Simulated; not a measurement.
# (TiN)2(TiC)2 [001] superlattice, started as rocksalt type: from the cell to its phonons

How does (TiN)2(TiC)2 [001] superlattice, started as rocksalt type vibrate, and is this structure a minimum?

Main program and level: unnamed code; DFT LDA, scalar-relativistic, plane waves, PAW.

The structure was built from a prototype and need not be the compound's stable phase.

## (1) Set-up

It takes space group P4/nmm (No. 129, tetragonal). The conventional cell has a = 3.030 Å, b = 3.030 Å, c = 8.570 Å, α = 90.00°, β = 90.00°, γ = 90.00°. C has 6 Ti at 2.14 Å nearest. Nearest to N lie 6 Ti at 2.14 Å. Nearest to Ti lie 5 N at 2.14 Å and 1 C at 2.14 Å. Nearest to Ti lie 1 N at 2.14 Å and 5 C at 2.14 Å. Farther neighbours and most contacts between anions are not listed.

As a file:

```
C N Ti
1.0
     2.14250    2.14250    0.00000
    -2.14250    2.14250    0.00000
     0.00000    0.00000    8.57000
C N Ti
2 2 4
Cartesian
  0.0000 2.1425 4.2850
  0.0000 0.0000 6.4275
  0.0000 2.1425 0.0000
  0.0000 0.0000 2.1425
  0.0000 0.0000 0.0000
  0.0000 2.1425 2.1425
  0.0000 0.0000 4.2850
  0.0000 2.1425 6.4275
```

## (2) Coarse relaxation

The start is far from rest, so a relaxation with loose tolerances brings it close first.

Contents of input.yaml:

```yaml
crystal:
  lattice:
    - [2.1425, 2.1425, 0.0]
    - [-2.1425, 2.1425, 0.0]
    - [0.0, 0.0, 8.57]
  atoms:
    - { symbol: C, position: [0.5, 0.5, 0.5] }
    - { symbol: C, position: [0.0, 0.0, 0.75] }
    - { symbol: "N", position: [0.5, 0.5, 0.0] }
    - { symbol: "N", position: [0.0, 0.0, 0.25] }
    - { symbol: Ti, position: [0.0, 0.0, 0.0] }
    - { symbol: Ti, position: [0.5, 0.5, 0.25] }
    - { symbol: Ti, position: [0.0, 0.0, 0.5] }
    - { symbol: Ti, position: [0.5, 0.5, 0.75] }
kpoints:
  mp_grid: { grid: [6, 6, 4] }
hamiltonian:
  xc: lda
scf:
  occupations: { method: gaussian, width: 0.1 }
output:
  forces: true
  stress: true
  eigenvalues: true
relax:
  adjacent_minimum: "off"
  f_tol: 0.05
  max_steps: 80
  cell: { stress_tol: 0.5 }
```

Started as:

```console
$ dft run input.yaml --threads 8 --pin off --max-ram 14336MiB --backend cpu --events-out ev --progress --plain --runs-dir out
```

Numbers of over 12 decimals in the logs are rounded to 6 here.

Log:

```text
The last accepted step is kept in <dir> (removed where the run ends without a failure and the disk answers)
Engine: dft, aarch64-unknown-linux-gnu
Pseudopotentials: kind: paw
Pseudopotential: C, paw, valence charge 4, recommended cutoff 420 eV (normal), C.paw
Pseudopotential: N, paw, valence charge 5, recommended cutoff 420 eV (normal), N.paw
[...]
- [0.0, 0.0, 8.458621]
  atoms:
    - { symbol: C, position: [0.500000, 0.500000, 0.497808] }
    - { symbol: C, position: [0, 0, 0.752192] }
    - { symbol: N, position: [0.500000, 0.500000, 0.00251224] }
    - { symbol: N, position: [0, 0, 0.247488] }
    - { symbol: Ti, position: [0, 0, -0.00443459] }
    - { symbol: Ti, position: [0.500000, 0.500000, 0.254435] }
    - { symbol: Ti, position: [0, 0, 0.500587] }
    - { symbol: Ti, position: [0.500000, 0.500000, 0.749413] }
[key lines of the parts left out:]
SCF converged after 6 iterations
Free energy (F): -11046.963480 eV
Fermi energy:    16.591467 eV
P = ⅓ Tr σ = -0.1700 GPa (-1.700 kbar)
```

Run time: 5.4 s. Hardware: 8 threads of Arm Neoverse V2, shared host; peak memory 0.54 GiB; 38 s of CPU time.

Step by step:

```csv
step,energy less that of the first step (eV),largest force component (eV/Å),pressure (GPa),volume (Å³)
1,0.0000,0.6243,-13.48,78.68
2,-0.2072,0.3123,-1.54,75.32
3,-0.2197,0.1154,0.69,74.80
4,-0.2208,0.0386,0.28,74.91
5,-0.2210,0.0123,0.04,74.98
6*,-0.2115,0.0118,-0.17,74.98
```

Relaxation steps marked * repeat the geometry before them on a plane-wave basis chosen anew for their cell, so energy and pressure can jump there.

Forces are held to the 16 operations that the run works with; a distortion that breaks them can't arise in this run.

```csv
"conventional cell, symmetrised",before,after,change
a (Å),3.030,2.977,-1.7 %
b (Å),3.030,2.977,-1.7 %
c (Å),8.570,8.459,-1.3 %
volume (Å³/atom),9.83,9.37,-4.7 %
```

The atoms that moved most (Å, as changes of fractional coordinates times the final cell):

```csv
atom,dx,dy,dz,length
Ti6,0.000,0.000,0.038,0.038
Ti5,0.000,0.000,-0.038,0.038
N3,0.000,0.000,0.021,0.021
N4,0.000,0.000,-0.021,0.021
C1,0.000,0.000,-0.019,0.019
C2,0.000,0.000,0.019,0.019
```

This step gave:

```
pressure          : -0.1700 GPa
volume per atom   : 9.372 Å³
gap on the k-mesh : 0 eV
```

In this step the volume went from 9.83 to 9.37 Å³/atom.

## (3) Relaxation

The cell and atoms are relaxed, since residual forces and stress would shift the frequencies.

Contents of input.yaml:

```yaml
crystal:
  lattice:
    - [2.1052009287, 2.1052009287, 0.0]
    - [-2.1052009287, 2.1052009287, 0.0]
    - [0.0, 0.0, 8.458621421]
  atoms:
    - { symbol: C, position: [0.5, 0.5, 0.4978082558] }
    - { symbol: C, position: [0.0, 0.0, 0.7521917442] }
    - { symbol: "N", position: [0.5, 0.5, 0.0025122384] }
    - { symbol: "N", position: [0.0, 0.0, 0.2474877616] }
    - { symbol: Ti, position: [0.0, 0.0, -0.0044345861] }
    - { symbol: Ti, position: [0.5, 0.5, 0.2544345861] }
    - { symbol: Ti, position: [0.0, 0.0, 0.500587274] }
    - { symbol: Ti, position: [0.5, 0.5, 0.749412726] }
kpoints:
  mp_grid: { grid: [10, 10, 4] }
hamiltonian:
  xc: lda
scf:
  occupations: { method: gaussian, width: 0.1 }
output:
  forces: true
  stress: true
  eigenvalues: true
relax:
  adjacent_minimum: "off"
  f_tol: 0.005
  max_steps: 80
  cell: { stress_tol: 0.05 }
```

Log:

```text
[...]
Crystal: 8 atoms, lattice volume = 74.975 Å³
Basis set: ecut = 420 eV, 1401 PW (Γ)
Bands: 41, of which v1, the nominal top of the filled ones, is band 33 counted from 1 (32 counted from 0)
Symmetry: 16 space group operations
[...]
k-points: 63 of 400
[...]
- [0.0, 0.0, 8.437903]
  atoms:
    - { symbol: C, position: [0.500000, 0.500000, 0.497326] }
    - { symbol: C, position: [0, 0, 0.752674] }
    - { symbol: N, position: [0.500000, 0.500000, 0.00236618] }
    - { symbol: N, position: [0, 0, 0.247634] }
    - { symbol: Ti, position: [0, 0, -0.00298663] }
    - { symbol: Ti, position: [0.500000, 0.500000, 0.252987] }
    - { symbol: Ti, position: [0, 0, 0.500134] }
    - { symbol: Ti, position: [0.500000, 0.500000, 0.749866] }
[key lines of the parts left out:]
SCF converged after 8 iterations
Free energy (F): -11046.938240 eV
Fermi energy:    16.581467 eV
P = ⅓ Tr σ = 0.0021 GPa (0.021 kbar)
```

Run time: 9.4 s. Hardware: 8 threads; peak memory 0.58 GiB.

Step by step:

```csv
step,energy less that of the first step (eV),largest force component (eV/Å),pressure (GPa),volume (Å³)
1,0.0000,0.1490,-0.07,74.98
2,-0.0019,0.0712,-0.04,74.96
3,-0.0030,0.0307,0.20,74.89
4,-0.0029,0.0108,-0.06,74.95
5,-0.0029,0.0020,0.01,74.93
6*,-0.0027,0.0020,0.00,74.93
```

Relaxation steps marked * repeat the geometry before them on a plane-wave basis chosen anew for their cell, so energy and pressure can jump there.

Forces are held to the 16 operations that the run works with; a distortion that breaks them can't arise in this run.

```csv
"conventional cell, symmetrised",before,after,change
a (Å),2.977,2.980,+0.1 %
b (Å),2.977,2.980,+0.1 %
c (Å),8.459,8.438,-0.2 %
volume (Å³/atom),9.37,9.37,-0.1 %
```

The atoms that moved most (Å, as changes of fractional coordinates times the final cell):

```csv
atom,dx,dy,dz,length
Ti5,0.000,0.000,0.012,0.012
Ti6,0.000,0.000,-0.012,0.012
```

Numbers from this step:

| Item | Value |
| --- | --- |
| pressure | 0.002089 GPa |
| volume per atom | 9.367 Å³ |

In this step the volume went from 9.37 to 9.37 Å³/atom.

## (4) Relaxing to small forces for the phonons

Phonons need a cell at rest on their own settings, so the relaxation is repeated with tight tolerances on forces and stress, using the mesh and the filling of the phonon run that follows.

Contents of input.yaml:

```yaml
crystal:
  lattice:
    - [2.1071866626, 2.1071866626, 0.0]
    - [-2.1071866626, 2.1071866626, 0.0]
    - [0.0, 0.0, 8.4379027091]
  atoms:
    - { symbol: C, position: [0.5, 0.5, 0.4973260867] }
    - { symbol: C, position: [0.0, 0.0, 0.7526739133] }
    - { symbol: "N", position: [0.5, 0.5, 0.0023661797] }
    - { symbol: "N", position: [0.0, 0.0, 0.2476338203] }
    - { symbol: Ti, position: [0.0, 0.0, -0.0029866342] }
    - { symbol: Ti, position: [0.5, 0.5, 0.2529866342] }
    - { symbol: Ti, position: [0.0, 0.0, 0.5001341604] }
    - { symbol: Ti, position: [0.5, 0.5, 0.7498658396] }
kpoints:
  mp_grid: { grid: [12, 12, 4] }
hamiltonian:
  xc: lda
scf:
  occupations: { method: methfessel_paxton, width: 0.15 }
output:
  forces: true
  stress: true
  eigenvalues: true
relax:
  adjacent_minimum: "off"
  f_tol: 0.001
  max_steps: 60
  cell: { stress_tol: 0.01 }
```

Log:

```text
[...]
Crystal: 8 atoms, lattice volume = 74.933 Å³
Basis set: ecut = 420 eV, 1401 PW (Γ)
Bands: 41, of which v1, the nominal top of the filled ones, is band 33 counted from 1 (32 counted from 0)
[... 1 set-up line as in the run before ...]
[...]
k-points: 84 of 576
[...]
- [2.105966, 2.105966, 0.0]
    - [-2.105966, 2.105966, 0.0]
    - [0.0, 0.0, 8.450906]
  atoms:
    - { symbol: C, position: [0.5, 0.5, 0.497310] }
    - { symbol: C, position: [0, 0, 0.752690] }
    - { symbol: N, position: [0.5, 0.5, 0.0023139] }
    - { symbol: N, position: [0, 0, 0.247686] }
    - { symbol: Ti, position: [0, 0, -0.0040175] }
    - { symbol: Ti, position: [0.5, 0.5, 0.254017] }
    - { symbol: Ti, position: [0, 0, 0.500490] }
    - { symbol: Ti, position: [0.5, 0.5, 0.749510] }
[key lines of the parts left out:]
SCF converged after 5 iterations
Free energy (F): -11046.921369 eV
Fermi energy:    16.583319 eV
P = ⅓ Tr σ = -0.0030 GPa (-0.030 kbar)
```

It took 12 s on 8 threads; peak memory 0.62 GiB; 90 s of CPU time.

The steps of the relaxation:

```csv
step,energy less that of the first step (eV),largest force component (eV/Å),pressure (GPa),volume (Å³)
1,0.0000,0.1321,0.04,74.93
2,-0.0009,0.0629,0.02,74.94
3,-0.0014,0.0168,-0.02,74.96
4,-0.0014,0.0048,0.01,74.96
5,-0.0014,0.0002,-0.01,74.96
6*,-0.0016,0.0002,0.00,74.96
```

Relaxation steps marked * repeat the geometry before them on a plane-wave basis chosen anew for their cell, so energy and pressure can jump there.

Forces are held to the 16 operations that the run works with; a distortion that breaks them can't arise in this run.

```csv
"conventional cell, symmetrised",before,after,change
a (Å),2.980,2.978,-0.1 %
b (Å),2.980,2.978,-0.1 %
c (Å),8.438,8.451,+0.2 %
volume (Å³/atom),9.37,9.37,+0.0 %
```

The relaxed structure:

```
C N Ti
1.0
     2.10597    2.10597    0.00000
    -2.10597    2.10597    0.00000
     0.00000    0.00000    8.45091
C N Ti
2 2 4
Cartesian
  0.0000 2.1060 4.2027
  0.0000 0.0000 6.3609
  0.0000 2.1060 0.0196
  0.0000 0.0000 2.0932
  0.0000 0.0000 -0.0340
  0.0000 2.1060 2.1467
  0.0000 0.0000 4.2296
  0.0000 2.1060 6.3340
```

This step gave:

- pressure: -0.003024 GPa
- volume per atom: 9.370 Å³

The largest force component left is 0.19 meV/Å and the pressure is -0.003 GPa, within the tolerances set. The cell now holds 9.37 Å³/atom.

## (5) Modes at Γ

The zone centre is the only wavevector solved here; it holds the modes that light can see, as far as symmetry allows. No field response is asked, since the mesh shows no gap.

Contents of input.yaml:

```yaml
crystal:
  lattice:
    - [2.1059661234, 2.1059661234, 0.0]
    - [-2.1059661234, 2.1059661234, 0.0]
    - [0.0, 0.0, 8.4509059712]
  atoms:
    - { symbol: C, position: [0.5, 0.5, 0.4973103137] }
    - { symbol: C, position: [0.0, 0.0, 0.7526896863] }
    - { symbol: "N", position: [0.5, 0.5, 0.0023138956] }
    - { symbol: "N", position: [0.0, 0.0, 0.2476861044] }
    - { symbol: Ti, position: [0.0, 0.0, -0.0040174975] }
    - { symbol: Ti, position: [0.5, 0.5, 0.2540174975] }
    - { symbol: Ti, position: [0.0, 0.0, 0.5004900959] }
    - { symbol: Ti, position: [0.5, 0.5, 0.7495099041] }
kpoints:
  mp_grid: { grid: [12, 12, 4] }
hamiltonian:
  xc: lda
scf:
  occupations: { method: methfessel_paxton, width: 0.15 }
output:
  eigenvalues: true
phonons:
  method: dfpt
```

Log:

```text
zone centre: on kpoints.mp_grid the ground state, and the responses unless they are solved on pairs of k-points, stand on 129 of the mesh's 576 k-points, reduced under 4 symmetry operations, with k and −k counted as one. Each operation leaves every solved displacement unchanged or reverses it
[...]
Crystal: 8 atoms, lattice volume = 74.961 Å³
Basis set: ecut = 420 eV, 1401 PW (Γ), exchange–correlation on 40×40×120 points (8 copies of the dense FFT grid, shifted against one another)
Bands: 41, of which v1, the nominal top of the filled ones, is band 33 counted from 1 (32 counted from 0)
[... 1 set-up line as in the run before ...]
k-points: 129 of 576 (irreducible under 4 space group operations, time reversal used)
[...]
SCF iter   1: F=—  HF=-11046.946999 eV  |F-HF|=—  |Δ(HF+E_count)|=         —  Δρ=1.17e-2  dr2=1.43e-1  ethr=1.77e-3  ⟨swp⟩=4.0  Hψ=19420  notcnv=0
[...]
SCF iter  10: F=-11046.921372 eV  HF=-11046.921372 eV  |F-HF|=9.09e-12  |Δ(HF+E_count)|=  2.36e-11  S|Δr|=    0.00e0  Δρ=7.78e-8  dr2=9.07e-12  ethr=1.00e-12  ⟨swp⟩=9.9  Hψ=23092  notcnv=0
SCF 1 converged in 10 iterations: F = -11046.921372 eV  dr2 = 9.07e-12
[...]
DFPT response loops at Γ: preconditioner auto → Kerker (q_TF=auto, 2.671 Å⁻¹) (partly filled bands, converged f_vac=0.000); β = 1.00, the filter's whole step (`scf.mixing.beta` (0.50) is not read by the response loops under this deck's `scf.mixing.preconditioner`; to damp them name `kerker` or `kerker_dos`, under which they read `scf.mixing.beta`, and type it under 1.00, their step now; both keys bind the ground state too); Broyden in place of MSR1
SCF converged after 10 iterations
[...]
Free energy (F): -11046.921372 eV
[...]
Internal energy: -11046.917239 eV  (E = F + TS)
E sigma→0 (E₀):  -11046.920339 eV
Entropy (-TS):   -0.004133 eV (-0.517 meV/atom)
Fermi energy:    16.583319 eV
[...]
--- Band table (eV; the first three rows and the last of 129) ---
  k-point 0: bands = [... 29 lower, 15.0998, 15.8251, 15.8251, 16.3112, 16.4689, 16.5521, 16.5521, 16.5828, ... 4 higher]
  k-point 1: bands = [... 29 lower, 15.2485, 15.4590, 15.7682, 15.7682, 16.1490, 16.1490, 16.3625, 17.1692, ... 4 higher]
  k-point 2: bands = [... 29 lower, 14.3081, 15.6901, 15.6901, 15.7480, 16.0341, 16.0341, 16.1910, 17.5584, ... 4 higher]
  k-point 128: bands = [... 29 lower, 13.1493, 14.2984, 14.2984, 15.8120, 15.8120, 17.1740, 17.1740, 19.2175, ... 4 higher]
--- Phonons (Γ-DFPT): 8 representative perturbations + reference, on 129 of 576 k-points (Σ response iterations 25) ---
  k mesh reduced under 4 symmetry operations, with k and −k counted as one. Each operation leaves every solved displacement unchanged or reverses it
  ASR residual: 2.468e-5 → 0.000e0 eV/Å²; symmetrization residual: 3.162e-6 eV/Å²
  ASR residual per site (eV/Å²): 2.35e-5 2.35e-5 7.10e-6 7.10e-6 1.21e-5 1.21e-5 2.47e-5 2.47e-5
  Γ frequencies (cm⁻¹): 0.00 0.00 0.00 199.07 199.07 217.43 217.43 284.34 297.67 297.67 297.81 368.52 491.42 491.42 516.34 516.34 551.01 570.33 606.08 610.14 610.14 634.04 634.04 654.98
  non-analytic LO–TO correction: not included (Born effective charges unavailable; polar crystals: no LO–TO splitting at Γ)
```

Wall time 53 s (8 threads); peak memory 1.8 GiB; 6.2 min of CPU time.

In the SCF lines HF is the Harris–Foulkes energy and dr2 the Hartree energy of the density residual, in eV; the loop may stop once dr2 is under the threshold and the program's other checks hold. Hψ counts applications of the Hamiltonian.

Numbers from this step:

| Quantity | Value |
| --- | --- |
| sum-rule residual before enforcement | 2.47e-5 eV/Å² |
| point group | 4/mmm |
| highest optical mode at the zone centre (no LO-TO term) | 655.0 cm⁻¹ |
| lowest optical zone-centre mode | 199.1 cm⁻¹ |

Patterns of degenerate modes are one choice out of their space. Modes at Γ, with each element's share of the kinetic energy:

```csv
mode,frequency (cm⁻¹),symmetry,C %,N %,Ti %
1,0.0,acoustic,10,12,79
2,0.0,acoustic,10,12,79
3,0.0,acoustic,10,12,79
4,199.1,Eg,5,8,87
5,199.1,Eg,5,8,87
6,217.4,Eu,6,7,87
7,217.4,Eu,6,7,87
8,284.3,A1g,2,2,96
9,297.7,Eg,2,1,96
10,297.7,Eg,2,1,96
11,297.8,A2u,0,3,97
12,368.5,A1g,0,0,100
13,491.4,Eu,0,82,18
14,491.4,Eu,0,82,18
15,516.3,Eg,0,91,9
16,516.3,Eg,0,91,9
17,551.0,A2u,9,69,22
18,570.3,A1g,6,93,1
19,606.1,A2u,81,16,3
20,610.1,Eg,92,0,8
21,610.1,Eg,92,0,8
22,634.0,Eu,83,0,17
23,634.0,Eu,83,0,17
24,655.0,A1g,92,5,3
```

Displacements in mode 5 (199.1 cm⁻¹), the largest set to 1:
```
C1   0.66 -0.01  0.00
C2  -0.66  0.01  0.00
N3  -0.74  0.01  0.00
N4   0.74 -0.01  0.00
Ti5 -1.00  0.01  0.00
Ti6  1.00 -0.01  0.00
Ti7  0.87 -0.01  0.00
Ti8 -0.87  0.01  0.00
```

Displacements in mode 20 (610.1 cm⁻¹), the largest set to 1:
```
C1  -1.00  0.00  0.00
C2   1.00  0.00  0.00
N3  -0.03  0.00  0.00
N4   0.03  0.00  0.00
Ti5 -0.04  0.00  0.00
Ti6  0.04  0.00  0.00
Ti7  0.14  0.00  0.00
Ti8 -0.14  0.00  0.00
```

Before it was imposed, the acoustic sum rule was missed by 2.5e-5 eV/Å². Small misses are needed for a sound result but don't prove that mesh and cutoff are converged. The lowest optical mode is real, 199 cm⁻¹.

## (6) Another isotope, element C, natural mass 12.011 amu

An isotope changes the mass and not the force constants, so no new electronic calculation is needed; the shifts show which modes move this element.

The same force constants with the mass of C changed from 12.011 to 13.003 u (phonopy, no LO-TO term). Both lists are sorted by frequency; levels can cross, so a row need not hold one and the same mode. Modes under 3 cm⁻¹ are left out. Isotope shifts, by row:

```csv
q,rank,natural mass (cm⁻¹),changed mass (cm⁻¹)
0 0 0,4,199.1,198.6
0 0 0,5,199.1,198.6
0 0 0,6,217.4,216.8
0 0 0,7,217.4,216.8
0 0 0,8,284.3,284.1
0 0 0,9,297.7,297.4
0 0 0,10,297.7,297.4
0 0 0,11,297.8,297.8
0 0 0,12,368.5,368.5
0 0 0,13,491.4,491.4
0 0 0,14,491.4,491.4
0 0 0,15,516.3,516.3
0 0 0,16,516.3,516.3
0 0 0,17,551,548.1
0 0 0,18,570.3,568.4
0 0 0,19,606.1,587.9
0 0 0,20,610.1,588.3
0 0 0,21,610.1,588.3
0 0 0,22,634,613.5
0 0 0,23,634,613.5
0 0 0,24,655,632.1
```

A mode of this element alone would shift by -3.89 %. The highest zone-centre frequency without the field goes from 655.0 to 632.1 cm⁻¹ (-3.5 %). The product of the frequency ratios over all optical modes at Γ is 0.798; the product rule, (m/m′)^(3k/2) (M′/M)^(3/2) with k = 2 such atoms and M the mass of the cell, gives 0.798.

## (7) Isotope substitution, element N, natural mass 14.007 amu

The same for N, from 14.01 to 15.00 u.

The same force constants with the mass of N changed from 14.007 to 15.000 u (phonopy, no LO-TO term). Both lists are sorted by frequency; levels can cross, so a row need not hold one and the same mode. Modes under 3 cm⁻¹ are left out. Isotope shifts, by row:

```csv
q,rank,natural mass (cm⁻¹),changed mass (cm⁻¹)
0 0 0,4,199.1,198.5
0 0 0,5,199.1,198.5
0 0 0,6,217.4,216.9
0 0 0,7,217.4,216.9
0 0 0,8,284.3,284.1
0 0 0,9,297.7,297.4
0 0 0,10,297.7,297.5
0 0 0,11,297.8,297.5
0 0 0,12,368.5,368.5
0 0 0,13,491.4,478
0 0 0,14,491.4,478
0 0 0,15,516.3,500.6
0 0 0,16,516.3,500.6
0 0 0,17,551,537.6
0 0 0,18,570.3,552.4
0 0 0,19,606.1,603.5
0 0 0,20,610.1,610.1
0 0 0,21,610.1,610.1
0 0 0,22,634,634
0 0 0,23,634,634
0 0 0,24,655,654
```

A mode of this element alone would shift by -3.37 %. The highest zone-centre frequency without the field goes from 655.0 to 654.0 cm⁻¹ (-0.1 %). The product of the frequency ratios over all optical modes at Γ is 0.824; the product rule, (m/m′)^(3k/2) (M′/M)^(3/2) with k = 2 such atoms and M the mass of the cell, gives 0.824.

## (8) Isotope substitution, element Ti, natural mass 47.867 amu

The same for Ti, from 47.87 to 49.94 u.

A mode of this element alone would shift by -2.10 %. The highest zone-centre frequency without the field goes from 655.0 to 654.6 cm⁻¹ (-0.1 %). The product of the frequency ratios over all optical modes at Γ is 0.815; the product rule, (m/m′)^(3k/2) (M′/M)^(3/2) with k = 4 such atoms and M the mass of the cell, gives 0.815.

## (9) Summary of results

```json
{"space group after relaxation (within 0.01 Å)": "P4/nmm", "volume per atom": "9.37 Å³", "electronic character": "no gap on this mesh", "highest optical mode at the zone centre (no LO-TO term)": "655 cm⁻¹", "lowest optical zone-centre mode": "199 cm⁻¹", "imaginary modes at Γ (the only wavevector solved)": "none"}
```

What this shows: The structure is stable against zone-centre distortions, since no mode there is imaginary; runs at other wavevectors are not part of this account. The optical modes at Γ span 199 to 655 cm⁻¹. The dispersion is not part of this account. The highest mode in this list at Γ, 655.0 cm⁻¹, is mostly motion of C (92 % of the kinetic energy). With no gap, or one that is small against the smearing, the frequencies hang on the k mesh and the smearing, most of all near Kohn anomalies. The starting cell was built on a prototype and not taken from a measurement, so the phase need not exist. These are harmonic frequencies at zero temperature: anharmonic shifts, linewidths and thermal expansion are left out.

[Logs are printed without paths, hosts, clocks, repeated set-up lines and the standing remarks that a program may print on its own settings, such as how far it seeks lower states.]

[Hosts, paths, dates, database ids (printed as entryN), source tags and the programs' standing remarks are cut or masked in the printed files.]
